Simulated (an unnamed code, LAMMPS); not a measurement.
# A ladder of settings on ionic liquid triethylsulfonium methanesulfonate with Li salt at 450 K (189 atoms), part 2 of 3

Aim: see how far forces, energy, pressure and gap of ionic liquid triethylsulfonium methanesulfonate with Li salt at 450 K (189 atoms) move when the settings change, and what each change costs. A setting counts as converged where the r.m.s. difference of forces stays under 1 % of the r.m.s. force.

unnamed code; Kohn-Sham DFT, PBE+D3(BJ), PAW (set soft_2), plane waves.

The cell: 43 C, 13 S, 111 H, 21 O and 1 Li. The network of contacts between molecules at the start is that of the classical potential that made the cell. The density was typed from a rule of thumb and may lie off the real one at this temperature. Only the Γ point is sampled in the main run, in a cell whose shortest periodic width is 12 Å.

So far. Step 4 (K-mesh 2×2×2): Forces differ from the reference by 1.8 meV/Å r.m.s., 0.15 % of their size, well within a tolerance of 1 %; the gap by -0.011 eV. It took 1.8 min and 11 cycles; the reference's time can't be set against it, since the two runs asked for unlike analyses.

### Step 5. Functional r2SCAN+D3(BJ) (500 eV)

The meta-GGA r2SCAN uses the kinetic energy density as well as the density and its gradient. Besides, the parameters of the dispersion term change with the functional and the cutoff goes from 420 to 500 eV.

This step: Kohn-Sham DFT, r2SCAN+D3(BJ), PAW (set soft_2), plane waves (unnamed code).

Contents of input.yaml:

```yaml
crystal:
  lattice:
    - [12.42715, 0.0, 0.0]
    - [0.0, 12.42715, 0.0]
    - [0.0, 0.0, 12.42715]
  atoms:
    [... the 189 atom lines of step 3 ...]
kpoints:
  mp_grid: { grid: [1, 1, 1] }
hamiltonian:
  xc: r2scan
  dispersion: d3bj
scf:
  occupations: { method: fixed }
output:
  forces: true
  stress: true
  populations: true
  dos:
    method: { smearing: { sigma: 0.08 } }
    de: 0.1
    projected: { site_lists: { C: [C], H: [H], Li: [Li], O: [O], S: [S] } }
  eigenvalues: true
```

Run with:

```bash
$ dft run input.yaml --threads 8 --pin off --max-ram 15872MiB --backend cpu --events-out ev --progress --plain --runs-dir out
```

Numbers of over 12 decimals in the logs are rounded to 6 here.

What it wrote:

```text
Warning: the engine holds no damping parameters fitted to this dispersion correction and functional, so the run takes those fitted to r2scan beside the three-body term, which d3bj leaves out (hamiltonian.dispersion, under Limitations)
[...]
Crystal: 189 atoms, lattice volume = 1919.175 Å³
Basis set: ecut = 500 eV, 48693 PW (Γ), exchange–correlation on 384×384×384 points (64 copies of the dense FFT grid, shifted against one another)
Bands: 434, of which v1, the nominal top of the filled ones, is band 245 counted from 1 (244 counted from 0)
Symmetry: 1 space group operations
[...]
k-points: 1
[...]
SCF iter   1: F=—  HF=-36520.661467 eV  |F-HF|=—  |Δ(HF+E_count)|=         —  Δρ=8.94e-3  dr2=3.04e0  dr2_τ=1.33e1  ethr=1.77e-3  ⟨swp⟩=4.0  Hψ=1628  notcnv=0  defer=186
[...]
SCF iter  10: F=—  HF=-36517.205946 eV  |F-HF|=—  |Δ(HF+E_count)|=   5.95e-7  Δρ=3.24e-6  dr2=1.88e-7  dr2_τ=2.48e-8  ethr=1.54e-10  ⟨swp⟩=2.0  Hψ=496  notcnv=0  defer=182
SCF iter  11: F=-36517.205946 eV  HF=-36517.205946 eV  |F-HF|=3.98e-8  |Δ(HF+E_count)|=   1.19e-7  Δρ=8.47e-7  dr2=1.79e-8  dr2_τ=1.21e-9  ethr=2.04e-11  ⟨swp⟩=17.0  Hψ=3372  notcnv=0
SCF 1 converged in 11 iterations: F = -36517.205946 eV  dr2 = 1.79e-8
[...]
SCF converged after 11 iterations
Free energy (F): -36517.205946 eV
[...]
Internal energy: -36517.205946 eV  (E = F + TS)
E sigma→0 (E₀):  -36517.205946 eV
Fermi energy:    0.697083 eV
[...]
Σ components = -36517.205946   (vs F -36517.205946, Δ=0.00e0)
--- Forces (eV/Å), atoms counted from 1 ---
  atom   1  C     -0.56117545     5.07609338     0.81204934
  atom   2  C      0.84851395     0.51341017     0.94938804
  atom   3  S     -2.96317170    -0.44382916     0.91209077
  atom   4  C     -1.20612909     1.64949578    -2.63450079
[...]
atom 189  Li     0.49307162     0.13640255     0.00311627
  max |Σ_I F_I| component: 1.05e-4 eV/Å
--- Stress (GPa, compression-positive) ---
        0.618747       0.554081      -0.060213
        0.554081      -0.078905       0.860734
       -0.060214       0.860735       0.609853
  P = ⅓ Tr σ = 0.3832 GPa (3.832 kbar)
--- Band table (eV) ---
[...]
--- Löwdin populations: 189 sites ---
  site symbol       q [e]
     0      C      4.4489
     1      C      4.3314
     2      S      5.2756
[...]
188     Li      2.2488
  spilling = 0.017394 (of n_electrons = 490.000000)
```

Run time: 28 s. Hardware: 8 threads of Intel Xeon Platinum 8488C (Sapphire Rapids), shared host; peak memory 5.7 GiB.

Notices of the run: dispersion damping borrowed.

Forces differ from the reference by 191 meV/Å r.m.s., 16 % of their size; the pressure by -1.9 GPa and the gap by +0.47 eV. It took 28 s and 11 cycles; the reference's time can't be set against it, since the two runs asked for unlike analyses.

### Step 6. Cutoff 200 eV

The basis is cut, and this run measures the price in accuracy. It goes from 420 to 200 eV.

This step: Kohn-Sham DFT, PBE+D3(BJ), PAW (set soft_2), plane waves (unnamed code).

input.yaml: that of step 5 with these lines changed.

```diff
@@ -10,3 +10,3 @@
 hamiltonian:
-  xc: r2scan
+  xc: pbe
   dispersion: d3bj
@@ -17,3 +17,3 @@
   stress: true
-  populations: true
+  populations: intrinsic
   dos:
@@ -23 +23,3 @@
   eigenvalues: true
+basis:
+  ecutwfc: "200 eV"
```

What it wrote:

```text
Warning: basis.ecutwfc = 200 eV is below the records' recommended 420 eV, and the density's cutoff is lower with it unless basis.ecutrho_ratio is high enough to keep the records' density cutoff: compare with a run at a higher cutoff
[...]
Crystal: 189 atoms, lattice volume = 1919.175 Å³
Basis set: ecut = 200 eV, 12293 PW (Γ), exchange–correlation on 120×120×120 points (8 copies of the dense FFT grid, shifted against one another)
Bands: 434, of which v1, the nominal top of the filled ones, is band 245 counted from 1 (244 counted from 0)
Symmetry: 1 space group operations
[...]
k-points: 1
[...]
SCF iter   1: F=—  HF=-36185.698371 eV  |F-HF|=—  |Δ(HF+E_count)|=         —  Δρ=6.99e-2  dr2=3.77e1  ethr=1.77e-3  ⟨swp⟩=5.0  Hψ=1567  notcnv=0  defer=185
[...]
SCF iter  12: F=-36173.913658 eV  HF=-36173.913658 eV  |F-HF|=7.94e-9  |Δ(HF+E_count)|=   1.45e-8  Δρ=9.30e-7  dr2=1.74e-8  ethr=2.04e-11  ⟨swp⟩=17.0  Hψ=3266  notcnv=0
SCF 1 converged in 12 iterations: F = -36173.913658 eV  dr2 = 1.74e-8
[...]
SCF converged after 12 iterations
Free energy (F): -36173.913658 eV
[...]
Internal energy: -36173.913658 eV  (E = F + TS)
E sigma→0 (E₀):  -36173.913658 eV
Fermi energy:    1.169736 eV
[...]
--- Forces (eV/Å), atoms counted from 1 ---
  atom   1  C      0.55329270     5.31829864     0.74910571
  atom   2  C     -0.38039512     0.15280511     0.43554794
  atom   3  S     -2.25442419    -0.89291367     0.68535215
  atom   4  C     -1.16851952     2.08765478    -1.46905988
  atom   5  C      2.70623269    -0.78036383    -2.23856981
  atom   6  C      0.79373983     1.30983599     1.56045571
  atom   7  C     -1.09086127    -1.99202330    -0.63369303
  atom   8  H      0.14668990    -0.52320741     0.63291532
  atom   9  H      0.73321124    -1.00522608    -0.24812569
  atom  10  H     -0.30283606    -1.14095567    -1.52130289
  atom  11  H     -0.00235014    -0.87817454    -0.84650642
  atom  12  H      0.12957321    -0.33171216     0.10928444
  atom  13  H      0.00087473    -0.76136249     1.87358813
  atom  14  H      1.24350789    -0.50321088     0.63903990
[...]
atom 188  H     -0.37963147     2.06520774    -0.07770586
  atom 189  Li     0.48905062     0.11634208     0.00375363
  max |Σ_I F_I| component: 1.49e-3 eV/Å
--- Stress (GPa, compression-positive) ---
        3.750495       0.842541       0.098804
        0.842539       3.098256       1.087216
        0.098806       1.087216       4.146088
  P = ⅓ Tr σ = 3.6649 GPa (36.649 kbar)
--- Band table (eV) ---
[...]
--- intrinsic populations: 189 sites ---
  site symbol       q [e]
     0      C      4.5139
     1      C      4.4040
     2      S      5.3272
[...]
188     Li      2.2377
  spilling = -0.000000 (of n_electrons = 490.000000)
```

Elapsed: 5.4 s, on 8 threads; peak memory 1.3 GiB; 37 s of CPU time.

The program notes that the cutoff lies under the one recommended for these potentials.

Forces differ from the reference by 406 meV/Å r.m.s., 33 % of their size, far over a tolerance of 1 %; the energy by +1248 meV/atom, the pressure by +1.4 GPa and the gap by +0.070 eV. The setting is coarser than the default on purpose.

### Step 7. Norm-conserving potentials (1240 eV)

Another set of potentials is tried, to see how much of the result hangs on them. Both sets freeze the same number of core electrons. Besides, the cutoff goes from 420 to 1240 eV.

This step: Kohn-Sham DFT, PBE+D3(BJ), norm-conserving pseudopotentials, plane waves (unnamed code).

input.yaml, the sections that differ from step 6:

```yaml
hamiltonian:
  xc: pbe
  dispersion: d3bj
  pseudopotentials: { kind: nc }
output:
  forces: true
  stress: true
  populations: true
  dos:
    method: { smearing: { sigma: 0.1 } }
    de: 0.1
    projected: { site_lists: { C: [C], H: [H], Li: [Li], O: [O], S: [S] } }
  eigenvalues: true
# crystal, kpoints, scf: as in step 6
# basis: removed
```

What it wrote:

```text
[...]
Crystal: 189 atoms, lattice volume = 1919.175 Å³
Basis set: ecut = 1240 eV, 190319 PW (Γ), exchange–correlation on 288×288×288 points (8 copies of the dense FFT grid, shifted against one another)
Bands: 434, of which v1, the nominal top of the filled ones, is band 245 counted from 1 (244 counted from 0)
Symmetry: 1 space group operations
[...]
k-points: 1
[...]
SCF iter   1: F=—  HF=-22783.020346 eV  |F-HF|=—  |Δ(HF+E_count)|=         —  Δρ=1.26e-1  dr2=3.55e2  ethr=3.10e-3  ⟨swp⟩=5.0  Hψ=1829  notcnv=0  defer=187
[...]
SCF iter  12: F=—  HF=-22663.014433 eV  |F-HF|=—  |Δ(HF+E_count)|=   4.67e-7  Δρ=2.77e-6  dr2=1.38e-7  ethr=2.10e-10  ⟨swp⟩=3.0  Hψ=497  notcnv=0  defer=186
SCF iter  13: F=-22663.014433 eV  HF=-22663.014433 eV  |F-HF|=8.86e-9  |Δ(HF+E_count)|=   8.97e-8  Δρ=1.05e-6  dr2=1.92e-8  ethr=2.04e-11  ⟨swp⟩=26.0  Hψ=4820  notcnv=0
SCF 1 converged in 13 iterations: F = -22663.014433 eV  dr2 = 1.92e-8
SCF converged after 13 iterations
Free energy (F): -22663.014433 eV
[...]
Internal energy: -22663.014433 eV  (E = F + TS)
E sigma→0 (E₀):  -22663.014433 eV
Fermi energy:    1.096713 eV
[...]
Σ components = -22663.014433   (vs F -22663.014433, Δ=0.00e0)
--- Forces (eV/Å), atoms counted from 1 ---
  atom   1  C     -0.63994604     4.77648876     0.89873634
  atom   2  C      0.89335289     0.46885614     0.98021030
  atom   3  S     -2.71303206    -0.47865218     0.84378345
  atom   4  C     -1.07434905     1.63707873    -2.70237153
[...]
atom 189  Li     0.46962231     0.12585345    -0.00532243
  max |Σ_I F_I| component: 6.65e-5 eV/Å
--- Stress (GPa, compression-positive) ---
        2.531089       0.629913      -0.139420
        0.629913       1.833411       0.861999
       -0.139420       0.861999       2.441178
  P = ⅓ Tr σ = 2.2686 GPa (22.686 kbar)
--- Band table (eV) ---
[...]
--- Löwdin populations: 189 sites ---
  site symbol       q [e]
     0      C      4.4303
     1      C      4.3206
     2      S      5.2686
[...]
188     Li      2.2618
  spilling = 0.017710 (of n_electrons = 490.000000)
```

Run time: 49 s. Hardware: 8 threads; peak memory 9.9 GiB.

Forces differ from the reference by 7.7 meV/Å r.m.s., 0.63 % of their size; the pressure by -0.026 GPa and the gap by -0.005 eV. It took 49 s and 13 cycles; the reference's time can't be set against it, since the two runs asked for unlike analyses.

### Step 8. Dispersion D4

One dispersion term is swapped for another; the reference holds D3(BJ). Such a term doesn't depend on the density, so the levels stay.

This step: Kohn-Sham DFT, PBE+D4, PAW (set soft_2), plane waves (unnamed code).

input.yaml: that of step 7 with these lines changed.

```diff
@@ -11,4 +11,3 @@
   xc: pbe
-  dispersion: d3bj
-  pseudopotentials: { kind: nc }
+  dispersion: d4
 scf:
```

What it wrote:

```text
[...]
Crystal: 189 atoms, lattice volume = 1919.175 Å³
Basis set: ecut = 420 eV, 37529 PW (Γ), exchange–correlation on 180×180×180 points (8 copies of the dense FFT grid, shifted against one another)
Bands: 434, of which v1, the nominal top of the filled ones, is band 245 counted from 1 (244 counted from 0)
Symmetry: 1 space group operations
[...]
k-points: 1
[...]
SCF iter   1: F=—  HF=-36409.921802 eV  |F-HF|=—  |Δ(HF+E_count)|=         —  Δρ=5.87e-3  dr2=2.08e0  ethr=1.77e-3  ⟨swp⟩=4.0  Hψ=1622  notcnv=0  defer=183
[...]
SCF iter  10: F=—  HF=-36409.061034 eV  |F-HF|=—  |Δ(HF+E_count)|=   5.93e-8  Δρ=3.07e-6  dr2=1.63e-7  ethr=3.15e-10  ⟨swp⟩=2.0  Hψ=496  notcnv=0  defer=182
SCF iter  11: F=-36409.061034 eV  HF=-36409.061034 eV  |F-HF|=1.19e-8  |Δ(HF+E_count)|=   6.85e-8  Δρ=9.23e-7  dr2=1.71e-8  ethr=2.04e-11  ⟨swp⟩=18.0  Hψ=3178  notcnv=0
SCF 1 converged in 11 iterations: F = -36409.061034 eV  dr2 = 1.71e-8
[...]
SCF converged after 11 iterations
Free energy (F): -36409.061034 eV
[...]
Internal energy: -36409.061034 eV  (E = F + TS)
E sigma→0 (E₀):  -36409.061034 eV
Fermi energy:    1.094949 eV
[...]
Σ components = -36409.061034   (vs F -36409.061034, Δ=0.00e0)
--- Forces (eV/Å), atoms counted from 1 ---
  atom   1  C     -0.65698273     4.77339409     0.90385562
  atom   2  C      0.90064788     0.45836799     0.97938681
  atom   3  S     -2.72158750    -0.47722769     0.84497666
  atom   4  C     -1.06085369     1.64744556    -2.71895223
[...]
atom 189  Li     0.46848587     0.12015165    -0.00514985
  max |Σ_I F_I| component: 1.06e-4 eV/Å
--- Stress (GPa, compression-positive) ---
        2.662113       0.627162      -0.137272
        0.627161       1.960962       0.860442
       -0.137271       0.860441       2.579805
  P = ⅓ Tr σ = 2.4010 GPa (24.010 kbar)
--- Band table (eV) ---
[...]
--- Löwdin populations: 189 sites ---
  site symbol       q [e]
     0      C      4.4547
     1      C      4.3394
     2      S      5.2723
[...]
188     Li      2.2572
  spilling = 0.017299 (of n_electrons = 490.000000)
```

Wall time 12 s (8 threads); peak memory 2.8 GiB; 89 s of CPU time.

Forces differ from the reference by 2.8 meV/Å r.m.s., 0.23 % of their size; the pressure by +0.11 GPa.

### Step 9. Accuracy high

The program's preset is set to high. The cutoff stays at 420 eV, so this doesn't test the plane-wave basis.

This step: Kohn-Sham DFT, PBE+D3(BJ), PAW (set soft_2), plane waves (unnamed code).

input.yaml: that of step 8 with these lines changed.

```diff
@@ -11,3 +11,3 @@
   xc: pbe
-  dispersion: d4
+  dispersion: d3bj
 scf:
@@ -23 +23,2 @@
   eigenvalues: true
+accuracy: high
```

What it wrote:

```text
[...]
Crystal: 189 atoms, lattice volume = 1919.175 Å³
Basis set: ecut = 420 eV, 37529 PW (Γ), exchange–correlation on 192×192×192 points (8 copies of the dense FFT grid, shifted against one another)
Bands: 434, of which v1, the nominal top of the filled ones, is band 245 counted from 1 (244 counted from 0)
Symmetry: 1 space group operations
[...]
k-points: 1
[...]
SCF iter   1: F=—  HF=-36410.730176 eV  |F-HF|=—  |Δ(HF+E_count)|=         —  Δρ=5.87e-3  dr2=2.08e0  ethr=1.77e-3  ⟨swp⟩=4.0  Hψ=1622  notcnv=0  defer=183
[...]
SCF iter  12: F=—  HF=-36409.869365 eV  |F-HF|=—  |Δ(HF+E_count)|=   1.59e-8  Δρ=4.98e-7  dr2=4.38e-9  ethr=3.54e-12  ⟨swp⟩=2.0  Hψ=492  notcnv=0
SCF iter  13: F=-36409.869365 eV  HF=-36409.869365 eV  |F-HF|=1.02e-10  |Δ(HF+E_count)|=   1.02e-9  Δρ=1.98e-7  dr2=6.69e-10  ethr=1.00e-12  ⟨swp⟩=4.0  Hψ=1085  notcnv=0
SCF 1 converged in 13 iterations: F = -36409.869365 eV  dr2 = 6.69e-10
[...]
SCF converged after 13 iterations
Free energy (F): -36409.869365 eV
[...]
Internal energy: -36409.869365 eV  (E = F + TS)
E sigma→0 (E₀):  -36409.869365 eV
Fermi energy:    1.094957 eV
[...]
Σ components = -36409.869365   (vs F -36409.869365, Δ=0.00e0)
--- Forces (eV/Å), atoms counted from 1 ---
  atom   1  C     -0.65272754     4.78144658     0.90336299
  atom   2  C      0.89880875     0.46205920     0.98119645
  atom   3  S     -2.72014312    -0.47830200     0.84622560
  atom   4  C     -1.06266826     1.64640859    -2.71799566
[...]
atom 189  Li     0.46797186     0.12059360    -0.00553489
  max |Σ_I F_I| component: 1.23e-5 eV/Å
--- Stress (GPa, compression-positive) ---
        2.555943       0.628485      -0.136055
        0.628483       1.856322       0.860306
       -0.136054       0.860305       2.470485
  P = ⅓ Tr σ = 2.2942 GPa (22.942 kbar)
--- Band table (eV) ---
[...]
--- Löwdin populations: 189 sites ---
  site symbol       q [e]
     0      C      4.4547
     1      C      4.3394
     2      S      5.2723
[...]
188     Li      2.2572
  spilling = 0.017299 (of n_electrons = 490.000000)
```

Elapsed: 12 s, on 8 threads; peak memory 2.9 GiB.

Forces differ from the reference by 0.006 meV/Å r.m.s., 5.0e-4 % of their size, well within a tolerance of 1 %.

### Step 10. Functional PBEsol+D3(BJ)

PBEsol restores the gradient expansion of exchange for slowly varying densities and usually gives shorter bonds in solids than PBE. Besides, the parameters of the dispersion term change with the functional.

This step: Kohn-Sham DFT, PBEsol+D3(BJ), PAW (set soft_2), plane waves (unnamed code).

input.yaml: that of step 9 with these lines changed.

```diff
@@ -10,3 +10,3 @@
 hamiltonian:
-  xc: pbe
+  xc: pbesol
   dispersion: d3bj
@@ -23,2 +23 @@
   eigenvalues: true
-accuracy: high
```

What it wrote:

```text
[...]
Crystal: 189 atoms, lattice volume = 1919.175 Å³
Basis set: ecut = 420 eV, 37529 PW (Γ), exchange–correlation on 180×180×180 points (8 copies of the dense FFT grid, shifted against one another)
Bands: 434, of which v1, the nominal top of the filled ones, is band 245 counted from 1 (244 counted from 0)
Symmetry: 1 space group operations
[...]
k-points: 1
[...]
SCF iter   1: F=—  HF=-35836.161256 eV  |F-HF|=—  |Δ(HF+E_count)|=         —  Δρ=6.38e-3  dr2=1.97e0  ethr=1.77e-3  ⟨swp⟩=4.0  Hψ=1623  notcnv=0  defer=183
[...]
SCF iter  10: F=—  HF=-35835.393588 eV  |F-HF|=—  |Δ(HF+E_count)|=   9.44e-7  Δρ=4.07e-6  dr2=2.85e-7  ethr=2.23e-10  ⟨swp⟩=2.0  Hψ=496  notcnv=0  defer=182
SCF iter  11: F=-35835.393588 eV  HF=-35835.393588 eV  |F-HF|=4.31e-8  |Δ(HF+E_count)|=   1.23e-7  Δρ=1.03e-6  dr2=2.37e-8  ethr=2.04e-11  ⟨swp⟩=17.0  Hψ=3283  notcnv=0
SCF 1 converged in 11 iterations: F = -35835.393588 eV  dr2 = 2.37e-8
[...]
SCF converged after 11 iterations
Free energy (F): -35835.393588 eV
[...]
Internal energy: -35835.393588 eV  (E = F + TS)
E sigma→0 (E₀):  -35835.393588 eV
Fermi energy:    1.019798 eV
[...]
Σ components = -35835.393588   (vs F -35835.393588, Δ=0.00e0)
--- Forces (eV/Å), atoms counted from 1 ---
  atom   1  C     -0.89252324     4.49900954     0.99546134
  atom   2  C      1.21216676     0.34083211     1.15030583
  atom   3  S     -2.91102467    -0.34789530     0.92617215
  atom   4  C     -0.79789432     1.65755658    -2.93843200
[...]
atom 189  Li     0.47347817     0.11909076    -0.00133922
  max |Σ_I F_I| component: 8.88e-5 eV/Å
--- Stress (GPa, compression-positive) ---
        1.976658       0.481862      -0.162188
        0.481861       1.245106       0.743406
       -0.162187       0.743406       1.825733
  P = ⅓ Tr σ = 1.6825 GPa (16.825 kbar)
--- Band table (eV) ---
[...]
--- Löwdin populations: 189 sites ---
  site symbol       q [e]
     0      C      4.4729
     1      C      4.3508
     2      S      5.2738
[...]
188     Li      2.2626
  spilling = 0.016822 (of n_electrons = 490.000000)
```

Elapsed: 11 s, on 8 threads; peak memory 2.8 GiB; 79 s of CPU time.

Forces differ from the reference by 132 meV/Å r.m.s., 11 % of their size; the pressure by -0.61 GPa and the gap by +0.033 eV.

(Part 2 of 3 ends here.)

[Logs are printed without paths, hosts, clocks, repeated set-up lines and the standing remarks that a program may print on its own settings, such as how far it seeks lower states.]

[Hosts, paths, dates, database ids (printed as entryN), source tags and the programs' standing remarks are cut or masked in the printed files.]
